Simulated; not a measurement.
## 1T-BiSCl monolayer in a perpendicular field

Aim: how the 1T-BiSCl monolayer screens a field along its normal, and what the field does to its bands. A positive field points along +c.

Main program and level: unnamed code; plane-wave DFT, PBE-D3(BJ), built-in PAW (set soft_1); PAW set soft_1.

### Step 1. The structure

The cell holds 3 atoms: 1 Cl, 1 Bi and 1 S. Cell: a = 4.080 Å, b = 4.080 Å, c = 36.609 Å, α = 90.0°, β = 90.0°, γ = 120.0°. Vacuum lies along c.

### Step 2. Relaxation

The starting cell is a guess, so the in-plane lattice and the atoms are relaxed first, with the slab cut off from its images along the normal.

input.yaml reads:

```yaml
crystal:
  lattice:
    - [4.07975, 0.0, 0.0]
    - [-2.039875, 3.5331671411, 0.0]
    - [0.0, 0.0, 36.6092341162]
  atoms:
    - { symbol: Cl, position: [0.6666666667, 0.3333333333, 0.4616321649] }
    - { symbol: Bi, position: [0.0, 0.0, 0.5010370668] }
    - { symbol: S, position: [0.3333333333, 0.6666666667, 0.5383678351] }
  periodic: [true, true, false]
kpoints:
  mp_grid: { grid: [12, 12, 1] }
hamiltonian:
  xc: pbe
  dispersion: d3bj
  pseudopotentials: { kind: paw, paw: { folder: soft_1 } }
scf:
  occupations: { method: fermi_dirac, width: 0.05 }
  convergence: { dr2_threshold: 1.0e-09 }
relax:
  f_tol: 0.004
  max_steps: 90
  cell: {}
output:
  write_potential: true
  write_density: true
  volumetric_format: npy
```

On the command line:

```console
> dft run input.yaml --threads 2 --pin off --max-ram 3072MiB --backend cpu --events-out ev --progress --plain --runs-dir out
```

Numbers of over 12 decimals in the logs are rounded to 6 here.

The log of the run:

```text
Warning: relax.cell: scf.convergence.dr2_threshold = 1e-9 eV is looser than the 1.82841564201e-10 eV advised for a relaxation that steers and ends on the stress (1e-10 eV for each atom of the cell: 3, times the square of relax.cell.stress_2d_tol = 0.05 N/m over 12.8 Å (the atoms' height at the walk's start and 5 Å past either face), 3.903e-2 GPa, over a crystal's default 0.05). What an SCF threshold leaves in a stress goes as its square root, and in the free energy as the threshold itself, and one threshold admits the most on a small cell: [figures from the program's tests cut] Set scf.convergence.dr2_threshold to 1.82841564201e-10 eV or tighter. [rest of the remark cut]
Engine: dft, aarch64-unknown-linux-gnu
Pseudopotentials: kind: paw
Pseudopotential: Cl, paw, valence charge 7, recommended cutoff 420 eV (normal), soft_1/Cl.paw
Pseudopotential: Bi, paw, valence charge 15, recommended cutoff 420 eV (normal), soft_1/Bi.paw
Pseudopotential: S, paw, valence charge 6, recommended cutoff 420 eV (normal), soft_1/S.paw
Functional definition: PBE
  parameter kappa = 0.804
  parameter beta = 0.066725
  exchange = pbe_x(kappa = kappa, mu = beta*pi^2/3)
  correlation = pbe_c(beta = beta)
Crystal: 3 atoms, lattice volume = 527.702 Å³
Basis set: ecut = 420 eV, 10287 PW (Γ), exchange–correlation on 60×60×500 points (8 copies of the dense FFT grid, shifted against one another)
Bands: 18, of which v1, the nominal top of the filled ones, is band 14 counted from 1 (13 counted from 0)
Symmetry: 6 space group operations
Space group: P3m1 (ITA 156), of the structure as read, at distance tolerance 8.1e-5 Å
k-points: 19 of 144 (time reversal used)
Non-local potential: Cl, projectors of the file, l = 0: 2, l = 1: 2, l = 2: 1
Non-local potential: Bi, projectors of the file, l = 0: 2, l = 1: 2, l = 2: 2, l = 3: 1
Non-local potential: S, projectors of the file, l = 0: 2, l = 1: 2, l = 2: 1
PAW form: soft (Blöchl's): semilocal exchange-correlation on the pseudo side does not see the compensation charge
PAW one-centre angular grid: Cl, 110 points (default); XC on 64 Gauss nodes
PAW one-centre angular grid: Bi, 590 points (default); XC on 64 Gauss nodes
PAW one-centre angular grid: S, 110 points (default); XC on 64 Gauss nodes
Initial density: superposition of atomic densities (neutral atoms: chi_scale 0, normalization atom)
Initial wavefunctions: pseudopotential atomic-orbital guess
Functional: x = pbe(κ = 0.804, μ = 0.219515), c = pbe(β = 0.066725)
SCF iter   1: F=—  HF=-14383.952247 eV  |F-HF|=—  |Δ(HF+E_count)|=         —  Δρ=1.59e-2  dr2=3.54e0  ethr=3.10e-3  ⟨swp⟩=17.9  Hψ=3622  notcnv=0
preconditioner: auto → Resta (q_TF=auto, 1.672 Å⁻¹)  ε∞=1.4  [insulator: Δε(μ)=2.347 eV  Ē_g=10.557 eV  σ=0.050 eV  W_gap=1.00  n_scr=18 (ndim 8)  ℏωp=6.9 eV  f_vac=0.816  D(μ)=0.00/eV (n_scr^D=0)  ε∞_Penn≈1.4  vacuum switching on, ρ_ref=8.1e-3 e/Å³]
SCF iter   2: F=—  HF=-14383.703918 eV  |F-HF|=—  |Δ(HF+E_count)|=   2.48e-1  Δρ=1.27e-2  dr2=5.39e0  ethr=3.10e-3  ⟨swp⟩=6.4  Hψ=1230  notcnv=0
SCF iter   3: F=—  HF=-14383.238080 eV  |F-HF|=—  |Δ(HF+E_count)|=   4.66e-1  Δρ=6.29e-3  dr2=1.06e0  ethr=3.10e-3  ⟨swp⟩=6.2  Hψ=1101  notcnv=0
SCF iter   4: F=—  HF=-14383.124300 eV  |F-HF|=—  |Δ(HF+E_count)|=   1.14e-1  Δρ=3.09e-3  dr2=1.17e-1  ethr=3.10e-3  ⟨swp⟩=3.5  Hψ=616  notcnv=0
SCF iter   5: F=—  HF=-14383.111717 eV  |F-HF|=—  |Δ(HF+E_count)|=   1.26e-2  Δρ=5.30e-4  dr2=4.31e-3  ethr=4.19e-4  ⟨swp⟩=4.3  Hψ=704  notcnv=0
SCF iter   6: F=—  HF=-14383.112887 eV  |F-HF|=—  |Δ(HF+E_count)|=   1.17e-3  Δρ=3.54e-4  dr2=2.33e-3  ethr=1.54e-5  ⟨swp⟩=3.0  Hψ=726  notcnv=0
SCF iter   7: F=—  HF=-14383.113271 eV  |F-HF|=—  |Δ(HF+E_count)|=   3.84e-4  Δρ=4.45e-4  dr2=3.03e-3  ethr=8.33e-6  ⟨swp⟩=3.0  Hψ=748  notcnv=0
SCF iter   8: F=—  HF=-14383.112765 eV  |F-HF|=—  |Δ(HF+E_count)|=   5.06e-4  Δρ=2.33e-4  dr2=8.73e-4  ethr=8.33e-6  ⟨swp⟩=2.1  Hψ=520  notcnv=0
SCF iter   9: F=—  HF=-14383.112604 eV  |F-HF|=—  |Δ(HF+E_count)|=   1.62e-4  Δρ=7.05e-5  dr2=8.56e-5  ethr=3.12e-6  ⟨swp⟩=2.6  Hψ=589  notcnv=0
SCF iter  10: F=—  HF=-14383.112549 eV  |F-HF|=—  |Δ(HF+E_count)|=   5.52e-5  Δρ=1.31e-5  dr2=2.90e-6  ethr=3.06e-7  ⟨swp⟩=3.0  Hψ=695  notcnv=0
SCF iter  11: F=—  HF=-14383.112525 eV  |F-HF|=—  |Δ(HF+E_count)|=   2.33e-5  Δρ=3.02e-6  dr2=7.94e-8  ethr=1.04e-8  ⟨swp⟩=3.1  Hψ=716  notcnv=0
SCF iter  12: F=—  HF=-14383.112525 eV  |F-HF|=—  |Δ(HF+E_count)|=   2.82e-8  Δρ=9.21e-7  dr2=3.86e-9  ethr=2.83e-10  ⟨swp⟩=3.3  Hψ=799  notcnv=0
SCF iter  13: F=—  HF=-14383.112525 eV  |F-HF|=—  |Δ(HF+E_count)|=   2.37e-9  Δρ=4.43e-7  dr2=1.67e-9  ethr=3.57e-12  ⟨swp⟩=13.2  Hψ=2931  notcnv=0
SCF iter  14: F=-14383.112525 eV  HF=-14383.112525 eV  |F-HF|=1.46e-11  |Δ(HF+E_count)|=  3.98e-10  Δρ=8.68e-8  dr2=4.71e-11  ethr=3.57e-12  ⟨swp⟩=10.0  Hψ=2244  notcnv=0
SCF 1 converged in 14 iterations: F = -14383.112525 eV  dr2 = 4.71e-11
  greatest PAW one-centre occupation: 0.990 electrons in one spin orbital (limit 2), on the Bi atom at site 1 (counted from 0), in its partial waves of l = 2
relax step   1: F+E_penalty+E_count = -14383.11252539 eV  Δ(F+E_penalty+E_count) = +0.000e0 eV  max|allowed force component| = 1.504e0 eV/Å  Δτ_max = 0.0000 Å  P = +2.150 N/m  Ω = 527.702 Å³  fix = [c, alpha, beta]  reactions: c +0.000 N/m  (14 SCF iters, accepted)
Crystal: 3 atoms, lattice volume = 530.566 Å³
Basis set: ecut = 420 eV, 10299 PW (Γ), exchange–correlation on 60×60×500 points (8 copies of the dense FFT grid, shifted against one another)
Initial density: handed on by an earlier stage of this run
Initial wavefunctions: those handed on with the density
iter 1 solved again at ethr=1.55e-3 eV; its pass at ethr=3.10e-3 eV (dr2=4.33e-1 eV) is discarded
SCF iter   1: F=—  HF=-14383.399680 eV  |F-HF|=—  |Δ(HF+E_count)|=         —  Δρ=2.94e-3  dr2=4.46e-1  ethr=1.55e-3  ⟨swp⟩=1.5  Hψ=2784  notcnv=0
preconditioner: auto → Resta (q_TF=auto, 1.671 Å⁻¹)  ε∞=1.5  [insulator: Δε(μ)=1.591 eV  Ē_g=9.781 eV  σ=0.050 eV  W_gap=1.00  n_scr=18 (ndim 8)  ℏωp=6.8 eV  f_vac=0.813  D(μ)=0.00/eV (n_scr^D=0)  ε∞_Penn≈1.5  vacuum switching on, ρ_ref=6.9e-3 e/Å³]
SCF iter   2: F=—  HF=-14383.504782 eV  |F-HF|=—  |Δ(HF+E_count)|=   1.05e-1  Δρ=6.56e-3  dr2=1.52e0  ethr=1.55e-3  ⟨swp⟩=6.3  Hψ=1245  notcnv=0  recentre
SCF iter   3: F=—  HF=-14383.338915 eV  |F-HF|=—  |Δ(HF+E_count)|=   1.66e-1  Δρ=1.29e-3  dr2=3.79e-2  ethr=1.55e-3  ⟨swp⟩=5.2  Hψ=1007  notcnv=0
SCF iter   4: F=—  HF=-14383.333069 eV  |F-HF|=—  |Δ(HF+E_count)|=   5.85e-3  Δρ=4.95e-4  dr2=9.97e-4  ethr=1.35e-4  ⟨swp⟩=4.4  Hψ=742  notcnv=0
[...]
SCF iter   6: F=—  HF=-14383.339043 eV  |F-HF|=—  |Δ(HF+E_count)|=   1.48e-6  Δρ=3.35e-5  dr2=1.29e-5  ethr=1.15e-7  ⟨swp⟩=2.7  Hψ=674  notcnv=0
SCF iter   7: F=—  HF=-14383.339038 eV  |F-HF|=—  |Δ(HF+E_count)|=   5.25e-6  Δρ=1.43e-5  dr2=2.77e-6  ethr=4.61e-8  ⟨swp⟩=2.7  Hψ=691  notcnv=0
SCF iter   8: F=—  HF=-14383.339022 eV  |F-HF|=—  |Δ(HF+E_count)|=   1.58e-5  Δρ=3.92e-6  dr2=1.65e-7  ethr=9.90e-9  ⟨swp⟩=2.9  Hψ=693  notcnv=0
SCF iter   9: F=—  HF=-14383.339022 eV  |F-HF|=—  |Δ(HF+E_count)|=   6.46e-8  Δρ=8.69e-7  dr2=9.24e-9  ethr=5.90e-10  ⟨swp⟩=3.3  Hψ=771  notcnv=0
SCF iter  10: F=-14383.339022 eV  HF=-14383.339022 eV  |F-HF|=3.64e-12  |Δ(HF+E_count)|=   1.56e-9  Δρ=2.27e-7  dr2=2.63e-10  ethr=3.57e-12  ⟨swp⟩=10.6  Hψ=3233  notcnv=0
SCF 3 converged in 10 iterations: F = -14383.339022 eV  dr2 = 2.63e-10
relax step   3: F+E_penalty+E_count = -14383.33902214 eV  Δ(F+E_penalty+E_count) = -5.723e-3 eV  max|allowed force component| = 3.460e-1 eV/Å  Δτ_max = 0.0781 Å  P = -0.832 N/m  Ω = 520.337 Å³  energy of the carried Pulay correction = +7.516e-5 eV  fix = [c, alpha, beta]  reactions: c -0.000 N/m  (10 SCF iters, accepted)
[...]
relax step   4: F+E_penalty+E_count = -14383.34884025 eV  Δ(F+E_penalty+E_count) = -9.818e-3 eV  max|allowed force component| = 5.647e-2 eV/Å  Δτ_max = 0.0230 Å  P = -0.418 N/m  Ω = 518.419 Å³  energy of the carried Pulay correction = +9.490e-5 eV  fix = [c, alpha, beta]  reactions: c -0.000 N/m  (9 SCF iters, accepted)
[...]
relax step   5: F+E_penalty+E_count = -14383.35100322 eV  Δ(F+E_penalty+E_count) = -2.163e-3 eV  max|allowed force component| = 2.277e-2 eV/Å  Δτ_max = 0.0067 Å  P = -0.109 N/m  Ω = 513.458 Å³  energy of the carried Pulay correction = +1.463e-4 eV  fix = [c, alpha, beta]  reactions: c -0.000 N/m  (8 SCF iters, accepted)
[...]
relax step   6: F+E_penalty+E_count = -14383.35130131 eV  Δ(F+E_penalty+E_count) = -2.981e-4 eV  max|allowed force component| = 3.235e-3 eV/Å  Δτ_max = 0.0053 Å  P = -0.014 N/m  Ω = 511.236 Å³  energy of the carried Pulay correction = +1.695e-4 eV  fix = [c, alpha, beta]  reactions: c -0.000 N/m  (8 SCF iters, accepted)
Basis set: ecut = 420 eV, 10059 PW (Γ), exchange–correlation on 54×54×500 points (8 copies of the dense FFT grid, shifted against one another)
Initial wavefunctions: pseudopotential atomic-orbital guess (no wavefunctions were taken with the density)
iter 1 solved again at ethr=3.14e-6 eV; its pass at ethr=3.10e-3 eV (dr2=8.79e-4 eV) is discarded
SCF iter   1: F=—  HF=-14383.351193 eV  |F-HF|=—  |Δ(HF+E_count)|=         —  Δρ=8.14e-6  dr2=1.18e-7  ethr=3.14e-6  ⟨swp⟩=4.6  Hψ=4945  notcnv=0
eigensolver tolerance schedule: the retry pair's looser diagonalisation over-reported the residual by 7438.44 of it (diagonalisation noise at an unbounded share of the residual, at the tolerance the schedule requests for it); recorded, not acted on — ethr = c·dr2/N_el stays at c = 1.0e-1
preconditioner: auto → Resta (q_TF=auto, 1.681 Å⁻¹)  ε∞=1.5  [insulator: Δε(μ)=1.891 eV  Ē_g=9.711 eV  σ=0.050 eV  W_gap=1.00  n_scr=18 (ndim 8)  ℏωp=7.0 eV  f_vac=0.810  D(μ)=0.00/eV (n_scr^D=0)  ε∞_Penn≈1.5  vacuum switching on, ρ_ref=6.8e-3 e/Å³]
SCF iter   2: F=—  HF=-14383.351152 eV  |F-HF|=—  |Δ(HF+E_count)|=   4.00e-5  Δρ=4.96e-6  dr2=9.40e-8  ethr=4.22e-10  ⟨swp⟩=6.3  Hψ=1385  notcnv=0
SCF iter   3: F=—  HF=-14383.351152 eV  |F-HF|=—  |Δ(HF+E_count)|=   3.59e-9  Δρ=3.16e-6  dr2=1.78e-8  ethr=3.36e-10  ⟨swp⟩=2.4  Hψ=440  notcnv=0
SCF iter   4: F=—  HF=-14383.351153 eV  |F-HF|=—  |Δ(HF+E_count)|=   3.21e-8  Δρ=2.09e-6  dr2=1.34e-7  ethr=6.35e-11  ⟨swp⟩=3.0  Hψ=708  notcnv=0  recentre
SCF iter   5: F=—  HF=-14383.351153 eV  |F-HF|=—  |Δ(HF+E_count)|=   1.19e-8  Δρ=6.69e-7  dr2=5.98e-9  ethr=6.35e-11  ⟨swp⟩=3.5  Hψ=727  notcnv=0
SCF iter   6: F=-14383.351153 eV  HF=-14383.351153 eV  |F-HF|=6.15e-10  |Δ(HF+E_count)|=   1.24e-9  Δρ=3.23e-7  dr2=8.39e-10  ethr=3.57e-12  ⟨swp⟩=15.8  Hψ=3391  notcnv=0
SCF 7 converged in 6 iterations: F = -14383.351153 eV  dr2 = 8.39e-10
relax step   7: F+E_penalty+E_count = -14383.35115250 eV  Δ(F+E_penalty+E_count) = +1.488e-4 eV  max|allowed force component| = 3.223e-3 eV/Å  Δτ_max = 0.0000 Å  P = -0.015 N/m  Ω = 511.236 Å³  fix = [c, alpha, beta]  reactions: c -0.000 N/m  stress off target by 1.49e-2 N/m on what of the cell is left free  SCF on the basis re-selected at this cell (its energy is not comparable with the rows above)  (6 SCF iters)
basis re-selected at this cell: Δ(F+E_penalty+E_count) = +1.488e-4 eV, ΔP = -0.001 N/m vs the last step (what re-selecting the basis moved, of the pressure what is left beyond the Pulay correction that the steps carried, after the strain that the cell walked since its last selection, with what the two solves' SCF thresholds leave and, on support functions, any second-order correction that the steps lacked; it is no measure of the basis error at this ecutwfc). The dense FFT grid was sized anew with the basis: this SCF ran on 27×27×250 points, the steps before it on 30×30×250, so part of this shift can come from that change (see relax.cell in the input reference). [rest of the remark cut]
WARN: The output density's exchange-correlation potential varies sharply where the density is thin. Do not read a vacuum level from v_tot or v_xc, or from such a field of the output density. On a cell that repeats whose density bears no net charge and no dipole along the vacuum's axis use v_es (v_loc + v_h of the components); under efield.dipole_correction with no amplitude use v_es + v_field, which holds any externa [...]
SCF converged after 6 iterations
Free energy (F): -14383.351153 eV
Harris-Foulkes:  -14383.351153 eV  (|F-HF|=6.15e-10)
Internal energy: -14383.351153 eV  (E = F + TS)
E sigma→0 (E₀):  -14383.351153 eV
Fermi energy:    -5.834282 eV
--- Per-component energies (eV) ---
  E_band       = -507.004590
  E_kinetic    = 507.778641
  E_local      = -41066.455500  (includes V_loc(G=0)·N_el)
  E_nonlocal   = 474.777740
  E_hartree    = 20104.701642
  E_xc         = -348.519794
  E_vxc        = -330.456629  (∫ρ·V_xc dr)
  E_paw        = -11927.612961  (= ΣΔE_a)
  E_vpaw       = -302.054609  (= ΣTr[D̂ρ^β])
  E_aug_tail   = 0.000317  (compensation charges beyond the density's cutoff)
  E_ewald      = 17872.594506
  E_disp       = -0.615743  (pairwise vdW)
  E_smearing   = -0.000000  (= −TS)
  E_closure    = -0.000000  (closes the sum)
  Σ components = -14383.351153   (vs F -14383.351153, Δ=0.00e0)
--- Forces (eV/Å), atoms counted from 1 ---
  atom   1  Cl     0.00000000     0.00000000    -0.00312914
  atom   2  Bi     0.00000000     0.00000000     0.00322539
  atom   3  S      0.00000000    -0.00000000    -0.00008923
  max |Σ_I F_I| component: 7.02e-6 eV/Å
--- 2D stress c σ (N/m, compression-positive) ---
       -0.014910      -0.000000      -0.000000
       -0.000000      -0.014910       0.000000
       -0.000000       0.000000      -0.000000
  P = ½ c Tr σ = -0.0149 N/m
--- Band table (eV; the first three rows and the last of 19) ---
  k-point 0: bands = [... 10 lower, -8.6057, -7.7621, -7.7621, -7.1527, -4.9658, -3.4666, -3.4666, -0.6023]
  k-point 1: bands = [... 10 lower, -8.6220, -8.0249, -7.7941, -6.9719, -4.6894, -3.5337, -3.3606, -0.5002]
  k-point 2: bands = [... 10 lower, -8.8724, -8.1909, -7.8701, -6.8655, -4.2779, -3.3908, -3.1046, -0.2885]
  k-point 18: bands = [... 10 lower, -10.0421, -8.4283, -8.0581, -7.1491, -3.0278, -2.5861, -2.1375, 1.1806]
--- Relaxed structure (6 steps of the walk, 6 accepted, 1 SCFs on fresh bases) ---
  F+E_penalty+E_count = -14383.35115250 eV   max|allowed force component| = 3.223e-3 eV/Å   (the final SCF, on the basis selected at the relaxed cell)
  cell:  # Å, volume = 511.2365 Å³
    - [4.015598, 0, 0]
    - [-2.007799, 3.477610, 0]
    - [0, 0, 36.6092341162]
  atoms:
    - { symbol: Cl, position: [0.666667, 0.333333, 0.454885] }
    - { symbol: Bi, position: [3.454736325398032e-18, 0, 0.503367] }
    - { symbol: S, position: [0.333333, 0.666667, 0.542785] }
```

Elapsed: 58 s, on 2 threads of Arm Neoverse V2, shared host; peak memory 0.69 GiB.

The steps of the relaxation:

```tsv
step	energy less that of the first step (eV)	largest force component (eV/Å)	volume (Å³)
1	0.0000	1.5044	527.70
2	-0.2208	0.2180	530.57
3	-0.2265	0.3460	520.34
4	-0.2363	0.0565	518.42
5	-0.2385	0.0228	513.46
6	-0.2388	0.0032	511.24
7*	-0.2386	0.0032	511.24
```

Relaxation steps marked * repeat the geometry before them on a plane-wave basis chosen anew for their cell, so energy and pressure can jump there.

The run keeps the 6 symmetry operations that it works with, so distortions that break them were not tested.

```tsv
cell as run	before	after	change
a (Å)	4.080	4.016	-1.6 %
b (Å)	4.080	4.016	-1.6 %
```

The atoms that moved most (Å, along periodic axes as changes of fractional coordinates times the final cell, across vacuum about the mean position):

```tsv
atom	dx	dy	dz	length
Cl1	0.000	0.000	-0.247	0.247
S3	0.000	0.000	0.162	0.162
Bi2	0.000	0.000	0.085	0.085
```

Final coordinates:

```xyz
3
Lattice="4.0156 0.0000 0.0000 -2.0078 3.4776 0.0000 0.0000 0.0000 36.6092" Properties=species:S:1:pos:R:3
Cl    2.0078    1.1592   16.6530
Bi    0.0000    0.0000   18.4279
S     0.0000    2.3184   19.8709
```

This step gave:

- gap on the k-mesh: 1.891 eV

The lattice constant a goes from 4.080 to 4.016 Å.

[end of part 1 of 2]

[Logs are printed without paths, hosts, clocks, repeated set-up lines and the standing remarks that a program may print on its own settings, such as how far it seeks lower states.]

[Hosts, paths, dates, database ids (printed as entryN), source tags and the programs' standing remarks are cut or masked in the printed files.]

[Maps of the electrostatic potential energy from the program leave out the sawtooth potential of an applied field or a dipole correction, so their vacuum need not be flat; planar profiles and work functions include it.]
